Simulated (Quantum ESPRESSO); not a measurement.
# The valence band of H5C3 as photoemission sees it, part 5 of 15

Aim: the valence spectrum of H5C3 from He I to hard X-rays, and which orbitals make each feature.

Quantum ESPRESSO 7.5; DFT, LDA, plane waves, ultrasoft GBRV pseudopotentials, scalar-relativistic (the session's first sound run).

So far. Step 2 (The base run: self-consistent run): At this level the gap is 4.29 eV on the k-mesh of the self-consistent run, which can miss the band edges.

## Step 5: The base run: bands

The bands are solved at chosen points on the fixed potential.

bands.in reads:

```
&control
  calculation = 'bands'
  prefix = 'pes'
  outdir = './tmp'
  pseudo_dir = './pp'
  verbosity = 'high'
/
&system
  ibrav = 0
  nat = 32
  ntyp = 2
  ecutwfc = 40.0
  ecutrho = 200.0
  occupations = 'smearing'
  nbnd = 74
  smearing = 'fd'
  degauss = 0.00367
/
&electrons
  conv_thr = 1.9e-07
  mixing_beta = 0.5
  electron_maxstep = 120
  diago_full_acc = .true.
/
ATOMIC_SPECIES
C 12.0110 c_lda_v1.2.uspp.F.UPF
H 1.0080 h_lda_v1.4.uspp.F.UPF
CELL_PARAMETERS angstrom
 6.338450000 0.000000000 0.000000000
 3.038824015 5.628896065 0.000000000
 2.452150157 0.255178670 7.080709641
ATOMIC_POSITIONS crystal
C 0.571000000 0.585800000 0.753600000
C 0.429000000 0.414200000 0.246400000
C 0.489800000 0.834800000 0.798000000
C 0.510200000 0.165200000 0.202000000
C 0.687900000 0.914600000 0.684800000
C 0.312100000 0.085400000 0.315200000
C 0.931200000 0.763900000 0.736400000
C 0.068800000 0.236100000 0.263600000
C 0.992300000 0.505800000 0.759200000
C 0.007700000 0.494200000 0.240800000
C 0.830400000 0.425300000 0.765900000
C 0.169600000 0.574700000 0.234100000
H 0.557100000 0.576300000 0.611600000
H 0.442900000 0.423700000 0.388400000
H 0.442800000 0.516100000 0.851800000
H 0.557200000 0.483900000 0.148200000
H 0.311600000 0.956400000 0.770500000
H 0.688400000 0.043600000 0.229500000
H 0.459100000 0.849200000 0.951800000
H 0.540900000 0.150800000 0.048200000
H 0.720200000 0.898400000 0.531800000
H 0.279800000 0.101600000 0.468200000
H 0.623800000 0.105600000 0.701500000
H 0.376200000 0.894400000 0.298500000
H 0.088500000 0.787000000 0.626700000
H 0.911500000 0.213000000 0.373300000
H 0.928500000 0.824400000 0.868000000
H 0.071500000 0.175600000 0.132000000
H 0.183000000 0.377600000 0.771400000
H 0.817000000 0.622400000 0.228600000
H 0.893600000 0.234800000 0.780200000
H 0.106400000 0.765200000 0.219800000
K_POINTS crystal
60
 0.00000000 0.00000000 0.00000000 1
 0.00000000 0.00000000 -0.06250000 1
 0.00000000 0.00000000 -0.12500000 1
 0.00000000 0.00000000 -0.18750000 1
 0.00000000 0.00000000 -0.25000000 1
 0.00000000 0.00000000 -0.31250000 1
 ! [... 52 more points ...]
 0.00000000 -0.43750000 -0.43750000 1
 0.00000000 -0.50000000 -0.50000000 1
```

The run is started by

```
$ OMP_NUM_THREADS=1 mpirun -n 4 pw.x -nk 4 -in bands.in > bands.out
```

What it wrote:

```text
[banner, memory and clock lines left out]
Program PWSCF v.7.5 starts

          URL

     Atomic positions and unit cell read from directory:
     ./tmp/pes.save/

     Message from routine setup:
     using ibrav=0 with symmetry is DISCOURAGED, use correct ibrav instead

     G-vector sticks info

     bravais-lattice index     =            0
     lattice parameter (alat)  =      11.9779  a.u.
     unit-cell volume          =    1704.8245 (a.u.)^3
     number of atoms/cell      =           32
     number of atomic types    =            2
     number of electrons       =        68.00
     number of Kohn-Sham states=           74
     kinetic-energy cutoff     =      40.0000  Ry
     charge density cutoff     =     200.0000  Ry
     Exchange-correlation=  SLA  PZ   NOGX NOGC
                           (   1   1   0   0   0   0   0)

     celldm(1)=  11.977935  celldm(2)=   0.000000  celldm(3)=   0.000000
     celldm(4)=   0.000000  celldm(5)=   0.000000  celldm(6)=   0.000000

     crystal axes: (cart. coord. in units of alat)
               a(1) = (   1.000000   0.000000   0.000000 )
               a(2) = (   0.479427   0.888056   0.000000 )
               a(3) = (   0.386869   0.040259   1.117104 )

     reciprocal axes: (cart. coord. in units 2 pi/alat)
               b(1) = (  1.000000 -0.539861 -0.326858 )
               b(2) = (  0.000000  1.126056 -0.040581 )
               b(3) = (  0.000000  0.000000  0.895172 )

     PseudoPot. # 1 for C  read from file:
     ./pp/c_lda_v1.2.uspp.F.UPF
     Pseudo is Ultrasoft + core correction, Zval =  4.0
     Generated by new atomic code, or converted to UPF format
     Using radial grid of  721 points,  4 beta functions with:
                l(1) =   0
                l(2) =   0
                l(3) =   1
                l(4) =   1
     Q(r) pseudized with  8 coefficients,  rinner =    1.100   1.100   1.100

     PseudoPot. # 2 for H  read from file:
     ./pp/h_lda_v1.4.uspp.F.UPF
     Pseudo is Ultrasoft, Zval =  1.0
     Generated by new atomic code, or converted to UPF format
     Using radial grid of  615 points,  2 beta functions with:
                l(1) =   0
                l(2) =   0
     Q(r) pseudized with  8 coefficients,  rinner =    0.700

     atomic species   valence    mass     pseudopotential
     C                 4.00    12.01100     C ( 1.00)
     H                 1.00     1.00800     H ( 1.00)

      2 Sym. Ops., with inversion, found

                                    s                        frac. trans.

      isym =  1     identity

 cryst.   s( 1) = (     1          0          0      )
                  (     0          1          0      )
                  (     0          0          1      )

 cart.    s( 1) = (  1.0000000 -0.0000000  0.0000000 )
                  (  0.0000000  1.0000000 -0.0000000 )
                  (  0.0000000  0.0000000  1.0000000 )

      isym =  2     inversion

 cryst.   s( 2) = (    -1          0          0      )
                  (     0         -1          0      )
                  (     0          0         -1      )

 cart.    s( 2) = ( -1.0000000  0.0000000 -0.0000000 )
                  (  0.0000000 -1.0000000  0.0000000 )
                  (  0.0000000  0.0000000 -1.0000000 )

   Cartesian axes

     site n.     atom                  positions (alat units)
         1        C      tau(   1) = (   1.1433929   0.5505620   0.8418498  )
         2        C      tau(   2) = (   0.7229032   0.3777524   0.2752545  )
         3        C      tau(   3) = (   1.1987472   0.7734754   0.8914492  )
         4        C      tau(   4) = (   0.6675489   0.1548391   0.2256551  )
         5        C      tau(   5) = (   1.3913119   0.8397849   0.7649930  )
         6        C      tau(   6) = (   0.4749842   0.0885295   0.3521113  )
         7        C      tau(   7) = (   1.5823247   0.7080323   0.8226356  )
         8        C      tau(   8) = (   0.2839714   0.2202822   0.2944687  )
         9        C      tau(   9) = (   1.5285052   0.4797430   0.8481056  )
        10        C      tau(  10) = (   0.3377909   0.4485714   0.2689987  )
        11        C      tau(  11) = (   1.3306033   0.4085243   0.8555902  )
        12        C      tau(  12) = (   0.5356927   0.5197902   0.2615141  )
        13        H      tau(  13) = (   1.0700029   0.5364088   0.6832210  )
        14        H      tau(  14) = (   0.7962932   0.3919057   0.4338833  )
        15        H      tau(  15) = (   1.0197673   0.4926180   0.9515494  )
        16        H      tau(  16) = (   0.8465287   0.4356965   0.1655549  )
        17        H      tau(  17) = (   1.0682066   0.8803558   0.8607288  )
        18        H      tau(  18) = (   0.7980895   0.0479586   0.2563754  )
        19        H      tau(  19) = (   1.2344514   0.7924552   1.0632599  )
        20        H      tau(  20) = (   0.6318447   0.1358593   0.0538444  )
        21        H      tau(  21) = (   1.3566542   0.8192388   0.5940761  )
        22        H      tau(  22) = (   0.5096419   0.1090756   0.5230282  )
        23        H      tau(  23) = (   0.9458161   0.1220203   0.7836487  )
        24        H      tau(  24) = (   0.9204799   0.8062942   0.3334556  )
        25        H      tau(  25) = (   0.7082599   0.7241300   0.7000893  )
        26        H      tau(  26) = (   1.1580362   0.2041845   0.4170150  )
        27        H      tau(  27) = (   1.6595420   0.7670577   0.9696465  )
        28        H      tau(  28) = (   0.2067541   0.1612567   0.1474578  )
[...]
Crystallographic axes

     site n.     atom                  positions (cryst. coord.)
         1        C      tau(   1) = (  0.5710000  0.5858000  0.7536000  )
         2        C      tau(   2) = (  0.4290000  0.4142000  0.2464000  )
         3        C      tau(   3) = (  0.4898000  0.8348000  0.7980000  )
         4        C      tau(   4) = (  0.5102000  0.1652000  0.2020000  )
         5        C      tau(   5) = (  0.6879000  0.9146000  0.6848000  )
         6        C      tau(   6) = (  0.3121000  0.0854000  0.3152000  )
         7        C      tau(   7) = (  0.9312000  0.7639000  0.7364000  )
         8        C      tau(   8) = (  0.0688000  0.2361000  0.2636000  )
         9        C      tau(   9) = (  0.9923000  0.5058000  0.7592000  )
        10        C      tau(  10) = (  0.0077000  0.4942000  0.2408000  )
        11        C      tau(  11) = (  0.8304000  0.4253000  0.7659000  )
        12        C      tau(  12) = (  0.1696000  0.5747000  0.2341000  )
[...]
25        H      tau(  25) = (  0.0885000  0.7870000  0.6267000  )
        26        H      tau(  26) = (  0.9115000  0.2130000  0.3733000  )
[...]
Dynamical RAM for                 psi:      16.45 MB

     Dynamical RAM for                hpsi:      16.45 MB

     Dynamical RAM for                spsi:      16.45 MB

     Dynamical RAM for      wfcinit/wfcrot:      16.57 MB

     Dynamical RAM for           addusdens:      20.49 MB

     The potential is recalculated from file :
     ./tmp/pes.save/charge-density

     Starting wfcs are   68 randomized atomic wfcs +    6 random wfcs

     Band Structure Calculation
     Davidson diagonalization with overlap

     Computing kpt #:     1  of    15 on this pool

     Computing kpt #:     2  of    15 on this pool

     Computing kpt #:     3  of    15 on this pool

     Computing kpt #:     4  of    15 on this pool

     Computing kpt #:     5  of    15 on this pool

     Computing kpt #:     6  of    15 on this pool

     Computing kpt #:     7  of    15 on this pool

     Computing kpt #:     8  of    15 on this pool

     Computing kpt #:     9  of    15 on this pool

     Computing kpt #:    10  of    15 on this pool

     Computing kpt #:    11  of    15 on this pool

     Computing kpt #:    12  of    15 on this pool

     Computing kpt #:    13  of    15 on this pool

     Computing kpt #:    14  of    15 on this pool

     Computing kpt #:    15  of    15 on this pool

     ethr =  2.79E-10,  avg # of iterations = 56.5

     End of band structure calculation

          k = 0.0000 0.0000 0.0000 (  7287 PWs)   bands (ev):

   -15.2128 -14.9942 -12.5434 -12.4828 -12.4610 -12.3920  -9.4657  -9.4528
    -9.0482  -8.9394  -7.2437  -7.1062  -6.9690  -6.5953  -5.5096  -4.9880
    -4.7296  -4.6036  -4.1762  -4.1540  -3.8513  -3.6115  -3.5446  -3.3885
    -3.2371  -3.0442  -2.1011  -1.9125  -1.8210  -1.7712  -1.5742  -1.4808
    -0.2436  -0.1993   4.3713   4.8819   4.9146   5.6104   6.0660   6.6546
     6.7445   7.0072   7.1559   7.7111   7.7472   8.2050   8.2482   8.7863
     9.1517   9.2480   9.8331   9.9109  10.2231  10.4810  10.5970  10.6807
    10.8507  11.0292  11.2303  11.6414  11.7600  12.5026  12.7903  13.4552
    13.5409  13.5812  14.0573  14.1432  14.3456  14.8580  14.9577  15.0824
    15.4805  15.6120

          k = 0.0000 0.0000-0.0559 (  7290 PWs)   bands (ev):

   -15.2108 -14.9964 -12.5441 -12.4833 -12.4591 -12.3925  -9.4715  -9.4472
    -9.0472  -8.9404  -7.2454  -7.1167  -6.9530  -6.5948  -5.5092  -4.9967
    -4.7297  -4.5993  -4.1771  -4.1518  -3.8472  -3.6119  -3.5452  -3.3880
    -3.2372  -3.0482  -2.1022  -1.9119  -1.8270  -1.7661  -1.5743  -1.4829
    -0.2839  -0.1591   4.3756   4.8801   4.9175   5.5716   6.1024   6.6692
     6.7536   7.0073   7.1661   7.6684   7.7511   8.1547   8.3190   8.7722
     9.0834   9.3655   9.8069   9.9422  10.2226  10.3839  10.6408  10.6846
[...]
15.4729  15.5348

          k = 0.0000 0.0000-0.1119 (  7291 PWs)   bands (ev):

[...]
15.4624  15.4763

          k = 0.0000 0.0000-0.1678 (  7288 PWs)   bands (ev):

[...]
15.3585  15.5302

          k = 0.0000 0.0000-0.2238 (  7291 PWs)   bands (ev):

[...]
15.2816  15.5435

          k = 0.0000 0.0000-0.2797 (  7287 PWs)   bands (ev):

[...]
15.3127  15.5625

          k = 0.0000 0.0000-0.3357 (  7274 PWs)   bands (ev):

[...]
15.3972  15.6227

          k = 0.0000 0.0000-0.3916 (  7266 PWs)   bands (ev):

[...]
15.4909  15.6939

          k = 0.0000 0.0000-0.4476 (  7260 PWs)   bands (ev):

[...]
15.5544  15.6835

          k = 0.0000-0.5630 0.0203 (  7278 PWs)   bands (ev):

[...]
14.4502  14.8152

          k = 0.0000-0.4926 0.0178 (  7280 PWs)   bands (ev):

[...]
14.4190  14.7874

          k = 0.0000-0.4223 0.0152 (  7283 PWs)   bands (ev):

[...]
14.4343  14.7508

          k = 0.0000-0.3519 0.0127 (  7287 PWs)   bands (ev):

[...]
14.7450  14.7946

          k = 0.0000-0.2815 0.0101 (  7283 PWs)   bands (ev):

[...]
14.9044  15.0201

          k = 0.0000-0.2111 0.0076 (  7279 PWs)   bands (ev):

[...]
15.0928  15.1744

          k = 0.0000-0.1408 0.0051 (  7281 PWs)   bands (ev):

[...]
15.3389  15.3807

          k = 0.0000-0.0704 0.0025 (  7281 PWs)   bands (ev):

[...]
k = 0.0000 0.0000 0.0000 (  7287 PWs)   bands (ev):

[...]
k =-0.0625 0.0337 0.0204 (  7281 PWs)   bands (ev):

[...]
k =-0.1250 0.0675 0.0409 (  7279 PWs)   bands (ev):

[...]
k =-0.1875 0.1012 0.0613 (  7290 PWs)   bands (ev):

[...]
k =-0.2500 0.1350 0.0817 (  7284 PWs)   bands (ev):

[...]
k =-0.3125 0.1687 0.1021 (  7268 PWs)   bands (ev):

[...]
k =-0.3750 0.2024 0.1226 (  7265 PWs)   bands (ev):

[...]
k =-0.4375 0.2362 0.1430 (  7268 PWs)   bands (ev):

[...]
k =-0.5000 0.2699 0.1634 (  7280 PWs)   bands (ev):

[...]
k =-0.5000-0.2931-0.2639 (  7312 PWs)   bands (ev):

[...]
k =-0.4375-0.2565-0.2309 (  7300 PWs)   bands (ev):

[...]
k =-0.3750-0.2198-0.1979 (  7295 PWs)   bands (ev):

[...]
k =-0.3125-0.1832-0.1649 (  7278 PWs)   bands (ev):

[...]
k =-0.2500-0.1465-0.1319 (  7265 PWs)   bands (ev):

[...]
k =-0.1875-0.1099-0.0989 (  7277 PWs)   bands (ev):

[...]
k =-0.1250-0.0733-0.0660 (  7286 PWs)   bands (ev):

[...]
k =-0.0625-0.0366-0.0330 (  7286 PWs)   bands (ev):

[...]
k = 0.0000 0.0000 0.0000 (  7287 PWs)   bands (ev):

[...]
k =-0.0625-0.0366 0.0230 (  7286 PWs)   bands (ev):

[...]
k =-0.1250-0.0733 0.0459 (  7289 PWs)   bands (ev):

[...]
k =-0.1875-0.1099 0.0689 (  7295 PWs)   bands (ev):

[...]
k =-0.2500-0.1465 0.0919 (  7290 PWs)   bands (ev):

[...]
k =-0.3125-0.1832 0.1148 (  7287 PWs)   bands (ev):

[...]
k =-0.3750-0.2198 0.1378 (  7294 PWs)   bands (ev):

[...]
k =-0.4375-0.2565 0.1608 (  7294 PWs)   bands (ev):

[...]
14.8331  15.0196

          k =-0.5000-0.2931 0.1837 (  7298 PWs)   bands (ev):

[...]
14.7959  14.9761

          k =-0.5000 0.2699-0.2842 (  7298 PWs)   bands (ev):

[...]
14.3344  14.6832

          k =-0.4375 0.2362-0.2486 (  7285 PWs)   bands (ev):

[...]
14.3842  14.7598

          k =-0.3750 0.2024-0.2131 (  7296 PWs)   bands (ev):

[...]
14.5584  14.9213

          k =-0.3125 0.1687-0.1776 (  7289 PWs)   bands (ev):

[...]
14.8083  14.9027

          k =-0.2500 0.1350-0.1421 (  7285 PWs)   bands (ev):

[...]
14.8334  15.1913

          k =-0.1875 0.1012-0.1066 (  7292 PWs)   bands (ev):

[...]
14.9362  15.3451

          k =-0.1250 0.0675-0.0710 (  7295 PWs)   bands (ev):

   -15.1973 -14.9929 -12.5663 -12.5114 -12.4691 -12.4032  -9.4635  -9.4015
    -9.0600  -8.9373  -7.2125  -7.0688  -6.8947  -6.5717  -5.4496  -4.9736
    -4.7443  -4.6242  -4.2104  -4.1641  -3.8317  -3.6986  -3.6281  -3.4170
    -3.2996  -3.0636  -2.1167  -1.9196  -1.8135  -1.7804  -1.5795  -1.5109
    -0.2451  -0.1735   4.4589   4.7729   5.0279   5.6161   6.1986   6.5869
     6.8327   7.0534   7.2907   7.6987   7.9158   8.0685   8.4030   8.7631
     9.0864   9.4319   9.6134  10.0122  10.1748  10.3319  10.6446  10.7967
    10.8689  11.0186  11.3817  11.4703  11.8701  12.4633  13.1207  13.2127
[... further rows ...]
```

Elapsed: 3.2 min, on 4 MPI ranks of Arm Neoverse V1, shared host.

Numbers from this step:

```yaml
gap_on_the_path: 4.289 eV
least_direct_gap_on_the_path: 4.448 eV
valence_top_on_path: 2.00e-4 eV
```

The electronic bands at the labelled points (eV, zero at the valence-band maximum; v1 is the highest filled band, c1 the lowest empty one):

```
    point     v4     v3     v2     v1    c1    c2    c3    c4
        Γ  -1.66  -1.56  -0.33  -0.28  4.29  4.80  4.83  5.53
  halfway  -1.66  -1.59  -0.52  -0.09  4.36  4.76  4.87  5.22
        X  -1.64  -1.63  -0.61   0.00  4.54  4.58  4.92  5.09
jump to Y  -1.74  -1.73  -0.38  -0.33  4.77  4.79  5.60  5.84
  halfway  -1.73  -1.66  -0.36  -0.30  4.51  4.81  5.12  5.75
        Γ  -1.66  -1.56  -0.33  -0.28  4.29  4.80  4.83  5.53
  halfway  -1.68  -1.62  -0.42  -0.11  4.46  4.76  5.14  5.63
        Z  -1.78  -1.64  -0.43  -0.01  4.46  4.94  5.50  5.81
jump to R  -1.63  -1.56  -0.33  -0.26  4.75  4.93  5.38  5.69
  halfway  -1.63  -1.56  -0.36  -0.24  4.47  4.74  5.17  5.95
        Γ  -1.66  -1.56  -0.33  -0.28  4.29  4.80  4.83  5.53
  halfway  -1.63  -1.55  -0.41  -0.15  4.46  4.94  5.20  5.70
        T  -1.61  -1.55  -0.41  -0.13  4.64  5.22  5.67  5.68
jump to U  -1.75  -1.69  -0.24  -0.16  4.50  4.67  5.72  5.79
  halfway  -1.68  -1.65  -0.30  -0.21  4.51  4.65  5.08  5.62
        Γ  -1.66  -1.56  -0.33  -0.28  4.29  4.80  4.83  5.53
  halfway  -1.69  -1.68  -0.54  -0.14  4.58  4.75  5.13  5.68
        V  -1.78  -1.69  -0.58  -0.07  4.84  5.04  5.59  5.90
```

At this level the gap is 4.29 eV on the path.

The path shows an indirect gap of 4.29 eV (valence top at X, conduction bottom at Γ). The least direct gap is 4.45 eV.

(Continued in part 6 of 15.)

[Logs are printed without paths, hosts, clocks, repeated set-up lines and the standing remarks that a program may print on its own settings, such as how far it seeks lower states.]

[Hosts, paths, dates, database ids (printed as entryN), source tags and the programs' standing remarks are cut or masked in the printed files.]

[Maps of the electrostatic potential energy from the unnamed code leave out the sawtooth potential of an applied field or a dipole correction, so their vacuum need not be flat; work functions include it.]

[Peak lists hold at most the 14 tallest peaks of each spectrum; further lines can be left out.]
